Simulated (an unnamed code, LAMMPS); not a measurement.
# Glassy 75SiO2-10Al2O3-5Li2O-5CaO-5Cr2O3 (mol %) (130 atoms): cheaper and dearer calculations compared, part 2 of 2

One fixed geometry of glassy 75SiO2-10Al2O3-5Li2O-5CaO-5Cr2O3 (mol %) (130 atoms) is solved on a ladder of settings. A setting counts as converged where the r.m.s. difference of forces stays under 1 % of the r.m.s. force.

unnamed code; Kohn-Sham DFT, PBE, PAW (set soft_2), plane waves.

The cell: 30 Si, 8 Al, 4 Li, 2 Ca, 4 Cr and 82 O. The quench rate of 1000 K/ps is orders of magnitude faster than experiment. The network of bonds at the start is that of the classical potential that made the cell. Without a Hubbard term or exact exchange, open shells on Cr are likely too delocalised. Only the Γ point is sampled in the main run, in a cell whose shortest periodic width is 12 Å.

So far. Step 9 (Cutoff 250 eV): Forces differ from the reference by 201 meV/Å r.m.s., 22 % of their size, far over a tolerance of 1 %; the energy by +1237 meV/atom, the pressure by +1.9 GPa and the gap by -0.018 eV. The setting is coarser than the default on purpose. Step 10 (With scf.mixing.algorithm = "anderson" and …): Forces differ from the reference by 30 meV/Å r.m.s., 3.3 % of their size; the energy by +7.1 meV/atom, the pressure by -0.021 GPa and the gap by -0.060 eV.

**12. What the reference run shows**

With the settings judged, the reference run is read for its physics.

Length of the force by element:

| element | coordination | atoms | mean length of the force (eV/Å) | spread | least | most |
| --- | --- | --- | --- | --- | --- | --- |
| Al | all | 8 | 1.15 | 0.491 | 0.311 | 2.14 |
| Ca | all | 2 | 0.602 | 0.116 | 0.485 | 0.718 |
| Cr | all | 4 | 1.12 | 0.393 | 0.795 | 1.79 |
| Li | all | 4 | 0.453 | 0.123 | 0.339 | 0.657 |
| O | all | 82 | 1.48 | 0.654 | 0.525 | 3.34 |
| Si | all | 30 | 1.67 | 0.687 | 0.586 | 2.86 |

Löwdin charges by element (they lack the spilled electrons, 0.066 e an atom on average):

| element | coordination | atoms | mean charge (e) | spread | least | most |
| --- | --- | --- | --- | --- | --- | --- |
| Al | all | 8 | 1.34 | 0.039 | 1.27 | 1.39 |
| Ca | all | 2 | 1.80 | 0.0122 | 1.78 | 1.81 |
| Cr | all | 4 | 1.37 | 0.0161 | 1.35 | 1.39 |
| Li | all | 4 | 0.808 | 0.0073 | 0.797 | 0.816 |
| O | all | 82 | -0.821 | 0.0502 | -1.03 | -0.734 |
| Si | all | 30 | 1.76 | 0.0321 | 1.68 | 1.81 |

Magnetic moments by element:

| element | coordination | atoms | mean moment (μB) | spread | least | most |
| --- | --- | --- | --- | --- | --- | --- |
| Al | all | 8 | 4.0e-4 | 3.0e-4 | 1.0e-4 | 0.001 |
| Ca | all | 2 | 9.0e-4 | 0.001 | -1.0e-4 | 0.0018 |
| Cr | all | 4 | 2.38 | 0.0055 | 2.37 | 2.38 |
| Li | all | 4 | 5.0e-4 | 4.0e-4 | 0 | 0.0011 |
| O | all | 82 | 5.0e-4 | 0.007 | -0.0259 | 0.0347 |
| Si | all | 30 | 5.0e-4 | 6.0e-4 | 0 | 0.002 |

States in the cell by windows of 1 eV, zero at the Fermi level; the larger projections on atomic orbitals stand beside the total:

| from (eV) | to (eV) | total up | total down | O p | Cr d |
| --- | --- | --- | --- | --- | --- |
| -18 | -17 | 4.4 | 4.8 | 0.2 | 0.0 |
| -17 | -16 | 1.0 | 1.0 | 0.0 | 0.0 |
| -16 | -12 | 0.0 | 0.0 | 0.0 | 0.0 |
| -12 | -11 | 0.8 | 0.8 | 1.1 | 0.0 |
| -11 | -10 | 5.1 | 5.1 | 6.9 | 0.0 |
| -10 | -9 | 10.5 | 10.4 | 14.4 | 0.1 |
| -9 | -8 | 11.9 | 11.8 | 17.2 | 0.1 |
| -8 | -7 | 22.3 | 21.9 | 33.9 | 0.3 |
| -7 | -6 | 21.3 | 20.7 | 32.8 | 0.8 |
| -6 | -5 | 31.4 | 31.0 | 51.1 | 1.8 |
| -5 | -4 | 40.3 | 40.0 | 70.7 | 1.7 |
| -4 | -3 | 45.3 | 44.7 | 82.6 | 1.7 |
| -3 | -2 | 40.4 | 41.3 | 76.5 | 1.5 |
| -2 | -1 | 18.0 | 16.2 | 30.2 | 2.8 |
| -1 | 0 | 10.8 | 2.0 | 6.2 | 5.9 |
| 0 | 1 | 3.8 | 0.0 | 0.9 | 2.6 |
| 1 | 2 | 4.0 | 6.4 | 1.5 | 8.0 |
| 2 | 3 | 0.8 | 12.8 | 1.4 | 10.0 |
| 3 | 4 | 1.3 | 2.8 | 0.4 | 1.0 |
| 4 | 5 | 8.5 | 8.1 | 1.1 | 0.1 |

Between -26 and -18 eV lie 165 more states.

The stored curve holds about 680 of the 724 electrons; the rest, give or take the few that broadening carries across the Fermi level, lie in deeper levels below its range.

Not all projections were asked for or kept, so they needn't add up to the total.

The levels nearest the highest filled one (over half full), pooled over k-points and spins:

| level less the highest filled one (eV) | occupation |
| --- | --- |
| -0.466 | 1 |
| -0.450 | 1 |
| -0.440 | 1 |
| -0.395 | 1 |
| -0.299 | 1 |
| 0 | 0.984 |
| 0.209 | 0.014 |
| 0.265 | 0.002 |
| 0.854 | 0 |
| 0.926 | 0 |
| 1.55 | 0 |
| 1.62 | 0 |

Spin density in the ab plane at fractional z = 0.376, with atoms of Si and Li and Cr and O within 0.2 Å of it.

Values in e/Å³, 13 rows by 16 columns, each cell a mean:
```
0.0 0.0 0.0 0.0 0.0 0.0 0.0 0.0 0.0 0.0 0.0 0.0 0.0 0.0 0.0 0.0
0.0 0.0 0.0 0.0 0.0 0.0 0.0 0.0 0.0 0.0 0.0 0.0 0.3 0.8 0.1 0.0
0.0 0.0 0.0 0.0 0.0 0.0 0.0 0.0 0.0 0.0 0.0 0.0 0.6 1.9 0.3 0.0
0.0 0.0 0.0 0.0 0.0 0.0 0.0 0.0 0.0 0.0 0.0 0.0 0.1 0.1 0.0 0.0
0.0 0.0 0.0 0.0 0.0 0.0 0.0 0.0 0.0 0.0 0.0 0.0 0.0 0.0 0.0 0.0
0.0 0.0 0.0 0.0 0.0 0.0 0.0 0.0 0.0 0.0 0.0 0.0 0.0 0.0 0.0 0.0
0.0 0.0 0.0 0.0 0.0 0.0 0.0 0.0 0.0 0.0 0.0 0.0 0.0 0.0 0.0 0.0
0.0 0.0 0.0 0.0 0.0 0.0 0.0 0.0 0.0 0.0 0.0 0.0 0.0 0.0 0.0 0.0
0.0 0.0 0.0 0.0 0.0 0.0 0.0 0.0 0.0 0.0 0.0 0.0 0.0 0.0 0.0 0.0
0.0 0.0 0.0 0.0 0.0 0.0 0.0 0.0 0.0 0.0 0.0 0.0 0.0 0.0 0.0 0.0
0.0 0.0 0.0 0.0 0.0 0.0 0.0 0.0 0.0 0.0 0.0 0.0 0.0 0.0 0.0 0.0
0.0 0.0 0.0 0.0 0.0 0.0 0.0 0.0 0.0 0.0 0.0 0.0 0.0 0.0 0.0 0.0
0.0 0.0 0.0 0.0 0.0 0.0 0.0 0.0 0.0 0.0 0.0 0.0 0.0 0.0 0.0 0.0
```
Columns run along a (11.8 Å), rows up along b (11.8 Å). Atoms in or near the plane, at fractional coordinates: Si at (0.65, 0.39), Si at (0.55, 0.79), Li at (0.08, 0.78), Cr at (0.82, 0.82), O at (0.22, 0.07), O at (0.42, 0.15), O at (0.22, 0.39), O at (0.78, 0.35).

ELF of down spins in the ab plane at fractional z = 0.376, with atoms of Si and Li and Cr and O within 0.2 Å of it. It is the smooth field of the valence electrons, not physical close to the nuclei.

Ten even steps from '0' (0.00) to '9' (0.92), each cell a mean:
```
000001343111100012210058878851000
001221113567620035641037887520000
100231015789840146752002433320012
200000014788720124432111038982123
128810001344201321215676249992023
039712310000036774138888723530011
001158862000278888426888730010000
003788886100488788413687511243200
014787787300368887300122101344310
002578886300012332002221001222100
000123321000000000147775200000000
000000011000000000368886200000000
000003677520000000257874111000000
110037878851000000123332466531001
664148747851000002332115888873146
788426888741000046887416865883378
678512443200000158888723788862388
887410000000011027887510366521257
554100000002576423554200011000013
000001121115887862123321000000000
000036777526865872267642000000000
000168878833788852366531001000000
000158857841245311122101466420000
000026888520000000000026888741000
```
Columns run along a (11.8 Å), rows up along b (11.8 Å). Atoms in or near the plane, at fractional coordinates: Si at (0.65, 0.39), Si at (0.55, 0.79), Li at (0.08, 0.78), Cr at (0.82, 0.82), O at (0.22, 0.07), O at (0.42, 0.15), O at (0.22, 0.39), O at (0.78, 0.35).

Mean Löwdin charges: Al +1.34, Ca +1.80, Cr +1.37, Li +0.81, O -0.82, Si +1.76 e (they miss 1.2 % of the electrons, so they add up to more than the cell's charge). The cell holds a total moment of 12.0 μB; no search proves this magnetic order the lowest. Within 0.4 eV of the Fermi level the largest share is Cr d (63 % of the projected weight).

**13. Structure statistics**

Bonds and neighbours are counted at the geometry of the runs.

Density 2.72 g/cm³, 12.63 Å³ an atom.

g(r), total and by pair (bins of 0.2 Å):

| r (Å) | total | O-O | O-Si | O-Al | O-Cr | O-Li | O-Ca |
| --- | --- | --- | --- | --- | --- | --- | --- |
| 1.50 | 1.42 | 0.00 | 4.86 | 0.00 | 0.00 | 0.00 | 0.00 |
| 1.70 | 2.73 | 0.00 | 7.45 | 7.32 | 0.00 | 0.00 | 0.00 |
| 1.90 | 0.47 | 0.00 | 0.00 | 2.33 | 4.67 | 2.69 | 0.00 |
| 2.10 | 0.29 | 0.00 | 0.00 | 0.70 | 4.21 | 1.88 | 0.00 |
| 2.30 | 0.18 | 0.03 | 0.00 | 0.39 | 0.77 | 1.14 | 2.98 |
| 2.50 | 1.06 | 2.35 | 0.00 | 0.00 | 0.31 | 1.00 | 3.31 |
| 2.70 | 1.55 | 3.58 | 0.00 | 0.42 | 0.53 | 0.56 | 0.52 |
| 2.90 | 0.76 | 1.00 | 0.16 | 0.12 | 0.00 | 0.94 | 0.45 |
| 3.10 | 0.98 | 0.95 | 0.41 | 0.71 | 0.00 | 0.81 | 0.40 |
| 3.30 | 0.96 | 0.81 | 0.68 | 0.81 | 0.74 | 1.26 | 0.35 |
| 3.50 | 1.01 | 0.62 | 1.44 | 1.55 | 1.11 | 1.32 | 0.64 |
| 3.70 | 0.88 | 0.71 | 1.23 | 1.52 | 0.90 | 0.58 | 0.86 |
| 3.90 | 1.05 | 0.64 | 1.56 | 1.56 | 1.59 | 1.07 | 1.07 |
| 4.10 | 1.11 | 0.67 | 1.82 | 1.30 | 1.06 | 0.83 | 1.42 |
| 4.30 | 1.08 | 0.67 | 1.40 | 1.51 | 2.04 | 1.71 | 1.09 |
| 4.50 | 1.00 | 1.06 | 0.89 | 0.98 | 1.47 | 1.38 | 0.58 |
| 4.70 | 1.02 | 1.20 | 0.81 | 0.91 | 0.64 | 0.98 | 1.44 |
| 4.90 | 1.06 | 1.39 | 0.70 | 0.58 | 0.50 | 0.82 | 1.85 |
| 5.10 | 1.05 | 1.50 | 0.73 | 0.54 | 0.69 | 1.08 | 0.76 |
| 5.30 | 1.02 | 1.14 | 0.82 | 0.85 | 0.56 | 0.92 | 1.29 |
| 5.50 | 0.97 | 1.05 | 0.89 | 0.65 | 1.19 | 0.92 | 1.05 |
| 5.70 | 0.96 | 0.86 | 1.03 | 1.11 | 1.11 | 0.73 | 0.62 |

Bonds by pair of elements; cutoffs follow the first minimum of g(r), held within bounds set by covalent radii, and pairs that aren't listed don't count as bonded:

| pair A-B | cutoff (Å) | bonds | mean length (Å) | spread (Å) | shortest (Å) | B about A | A about B |
| --- | --- | --- | --- | --- | --- | --- | --- |
| O-Si | 2.08 | 120 | 1.61 | 0.036 | 1.53 | 1.46 | 4 |
| O-Al | 2.48 | 35 | 1.81 | 0.149 | 1.66 | 0.427 | 4.38 |
| O-Cr | 2.43 | 20 | 2.04 | 0.098 | 1.93 | 0.244 | 5 |
| O-Li | 2.27 | 10 | 2.02 | 0.097 | 1.91 | 0.122 | 2.5 |
| O-Ca | 2.83 | 10 | 2.44 | 0.13 | 2.30 | 0.122 | 5 |

The cutoff for O-Li falls short of the minimum of g(r), so counts run low and odd coordinations can be artefacts.

How many atoms have how many bonded neighbours:

| element | mean | 2 | 3 | 4 | 5 | 6 |
| --- | --- | --- | --- | --- | --- | --- |
| Al | 4.38 | 0 | 0 | 6 | 1 | 1 |
| Ca | 5 | 0 | 0 | 0 | 2 | 0 |
| Cr | 5 | 0 | 0 | 0 | 4 | 0 |
| Li | 2.5 | 2 | 2 | 0 | 0 | 0 |
| O | 2.38 | 52 | 29 | 1 | 0 | 0 |
| Si | 4 | 0 | 0 | 30 | 0 | 0 |

Oxygen atoms by the number of network formers (Si, P, Ge, B, Al, As, Ga) bound to them:

| network formers bound to O | O atoms | per cent |
| --- | --- | --- |
| 0 | 0 | 0 |
| 1 | 14 | 17.1 |
| 2 | 63 | 76.8 |
| 3 | 5 | 6.1 |

Network units: each former by its oxygen neighbours and how many of them bridge to another former:

| former | O neighbours | bridging O | atoms |
| --- | --- | --- | --- |
| Si | 4 | 2 | 1 |
| Si | 4 | 3 | 11 |
| Si | 4 | 4 | 18 |
| Al | 4 | 3 | 1 |
| Al | 4 | 4 | 5 |
| Al | 5 | 5 | 1 |
| Al | 6 | 6 | 1 |

Rings of the network by King's shortest-path rule, up to 12 atoms, one path for each pair of neighbours; H, halogens, alkali and alkaline-earth atoms are left out, and the last column divides by all other atoms, bonded or not:

| ring size (atoms) | rings | per network atom |
| --- | --- | --- |
| 4 | 6 | 0.048 |
| 6 | 13 | 0.105 |
| 8 | 22 | 0.177 |
| 10 | 30 | 0.242 |
| 12 | 31 | 0.25 |

For some of the pairs, g(r) has its first main peak near 2.6 Å (O-O), 1.6 Å (O-Si), 1.8 Å (O-Al), 2.0 Å (O-Cr), 2.0 Å (O-Li) and 2.4 Å (O-Ca). Counting bonds to Si and Al alone, not to Cr, 77 % of the oxygens join two of these atoms and 17 % one; 6 % join three. The commonest Si unit has 4 oxygens, 4 of them shared with other formers (18 of 30 atoms). Rings of 12 atoms are the most common (30 % of those counted); sizes run from 4 to 12, where the search stops.

The surroundings of O110, which bears the longest force, nearest first, numbered as they follow in the input and with coordinates relative to it.

| atom | x | y | z | distance (Å) | bonds | Löwdin charge (e) | moment (μB) | Fx | Fy | Fz (eV/Å) |
| --- | --- | --- | --- | --- | --- | --- | --- | --- | --- | --- |
| O110 | 0.00 | 0.00 | 0.00 | 0.00 | 2 | -0.79 | -0.02 | -3.09 | 0.65 | -1.08 |
| Si2 | 1.33 | 0.03 | 0.88 | 1.60 | 4 | 1.68 | 0.00 | 0.37 | -0.61 | 1.17 |
| Cr46 | -1.79 | 0.77 | -0.13 | 1.95 | 5 | 1.35 | 2.37 | 1.58 | -0.32 | -0.76 |
| O80 | 1.25 | -1.34 | 1.79 | 2.56 | 2 | -0.81 | 0.00 | 0.80 | -0.17 | 0.85 |
| O105 | 1.04 | 1.23 | 2.03 | 2.59 | 3 | -0.81 | 0.00 | -1.13 | 0.87 | -1.12 |
| O72 | -1.11 | 1.88 | -1.59 | 2.70 | 2 | -0.79 | 0.02 | -1.75 | -0.15 | 1.94 |
| O65 | 2.72 | 0.26 | 0.28 | 2.74 | 2 | -0.93 | -0.01 | 2.24 | 0.44 | -1.01 |
| O102 | -2.60 | -0.97 | 0.59 | 2.84 | 4 | -0.84 | -0.03 | 0.42 | -0.15 | 0.37 |
| Ca44 | -1.30 | -2.56 | -0.74 | 2.97 | 5 | 1.81 | 0.00 | 0.43 | -0.08 | 0.22 |
| O128 | 0.90 | -2.28 | -1.85 | 3.07 | 3 | -0.89 | 0.00 | -0.96 | -0.47 | 0.83 |
| O101 | 0.40 | 0.18 | -3.04 | 3.07 | 2 | -0.79 | 0.00 | -0.13 | -0.57 | -0.24 |
| Si23 | 0.00 | 1.76 | -2.67 | 3.20 | 4 | 1.73 | 0.00 | 1.76 | -0.56 | -1.42 |
| O115 | -1.31 | 0.39 | 3.04 | 3.34 | 3 | -0.87 | 0.00 | -0.34 | -1.54 | -1.00 |
| Li41 | 0.23 | 3.03 | 1.40 | 3.35 | 3 | 0.82 | 0.00 | 0.23 | 0.24 | 0.07 |
| Si4 | 1.41 | -1.13 | -2.89 | 3.41 | 4 | 1.76 | 0.00 | -0.01 | -0.59 | -0.02 |
| O93 | -2.32 | 2.19 | 1.21 | 3.41 | 3 | -0.79 | 0.01 | 0.18 | -0.39 | -0.44 |
| Si21 | 0.51 | -2.74 | 2.05 | 3.46 | 4 | 1.74 | 0.00 | 0.02 | 0.48 | -1.34 |
| O66 | 0.38 | -3.45 | 0.58 | 3.51 | 3 | -0.93 | 0.00 | -0.91 | -0.48 | -1.06 |

The column of bonds counts only the pairs O-Si within 2.08 Å, O-Al within 2.48 Å, O-Cr within 2.43 Å, O-Li within 2.27 Å, O-Ca within 2.83 Å; other neighbours, such as metal atoms beside each other in a compound, aren't counted, and periodic images can show an atom twice.

**14. Results**

| Quantity | Value |
| --- | --- |
| free energy per atom | -676.9010 eV/atom |
| pressure | 6.565 GPa |
| r.m.s. force component | 0.9249 eV/Å |
| gap (highest filled to lowest empty level) | 0.2087 eV |
| wall time of the 8 DFT runs | 11 min |

Tightening the reference moves its forces by 0.070 % with a cutoff of 600 eV and 0.17 % with the k-mesh 2×2×2, within the tolerance. Of the other numerical variants, cutoff 250 eV (22 %) lies over 1 %. Scf.mixing.algorithm = "anderson" and scf.mixing.beta = 0.3 (3.3 %) can't be judged, since the magnetic state or the way of reaching it differed too. Dispersion D3(BJ)+ATM (0.82 %) is in doubt, since the dispersion model switches parameters near this geometry. Among the changes of functional, dispersion, potentials or spin set against this reference that can be judged, functional LDA moves the forces most, by 169 meV/Å r.m.s. (18 %). Left aside here: dispersion D3(BJ)+ATM (7.6 meV/Å).

Filled and empty levels are parted by 0.209 eV (at Γ alone); a semilocal functional tends to put such gaps too low. In a disordered cell it changes from sample to sample, and tail or defect levels can set it. The cell holds a total moment of 12.0 μB; no search proves this magnetic order the lowest.

What to keep in mind: In the spin-polarised runs the search for a state of lower energy was switched off. The geometry was minimised with a classical potential after classical dynamics and isn't relaxed at this level: its force components are 0.92 eV/Å r.m.s. The run was spin polarised, started with 4 parallel moments, ending at 12.0 μB in the cell; that starting order needn't be the real material's, and it bears on forces, charges and levels. With open d shells in the cell, the gap can be one between d levels of these ions, not the gap of the host. The pressure of 6.6 GPa belongs to a cell and atoms that aren't relaxed at this level.

Measured cost of this study's runs, whether or not they are used above (Li2CaAl4Cr2Si15O41, 130 atoms), on shared hosts:

| program | run | level | k-mesh | cutoff | hardware | runs | wall time |
| --- | --- | --- | --- | --- | --- | --- | --- |
| unnamed code | SCF and DOS | PBE, spin-polarised | 1×1×1 | 420 eV | 8 threads of Intel Xeon Platinum 8559C (Emerald Rapids) | 2 | 34 s to 2.8 min each |
| unnamed code | SCF and DOS | PBE, spin-polarised | 1×1×1 | 600 eV | 8 threads of Intel Xeon Platinum 8559C (Emerald Rapids) | 1 | 52 s |
| unnamed code | SCF and DOS | RPBE, spin-polarised | 1×1×1 | 420 eV | 8 threads of Intel Xeon Platinum 8559C (Emerald Rapids) | 1 | 43 s |
| unnamed code | SCF and DOS | LDA, spin-polarised | 1×1×1 | 420 eV | 8 threads of Intel Xeon Platinum 8559C (Emerald Rapids) | 1 | 35 s |
| unnamed code | SCF and DOS | PBE, spin-polarised | 2×2×2 | 420 eV | 8 threads of Intel Xeon Platinum 8559C (Emerald Rapids) | 1 | 4.7 min |
| unnamed code | SCF and DOS | PBE+D3(BJ), spin-polarised | 1×1×1 | 420 eV | 8 threads of Intel Xeon Platinum 8559C (Emerald Rapids) | 1 | 34 s |
| unnamed code | SCF and DOS (altered settings) | PBE, spin-polarised | 1×1×1 | 250 eV | 8 threads of Intel Xeon Platinum 8559C (Emerald Rapids) | 1 | 19 s |

[Logs are printed without paths, hosts, clocks, repeated set-up lines and the standing remarks that a program may print on its own settings, such as how far it seeks lower states.]

[Hosts, paths, dates, database ids (printed as entryN), source tags and the programs' standing remarks are cut or masked in the printed files.]
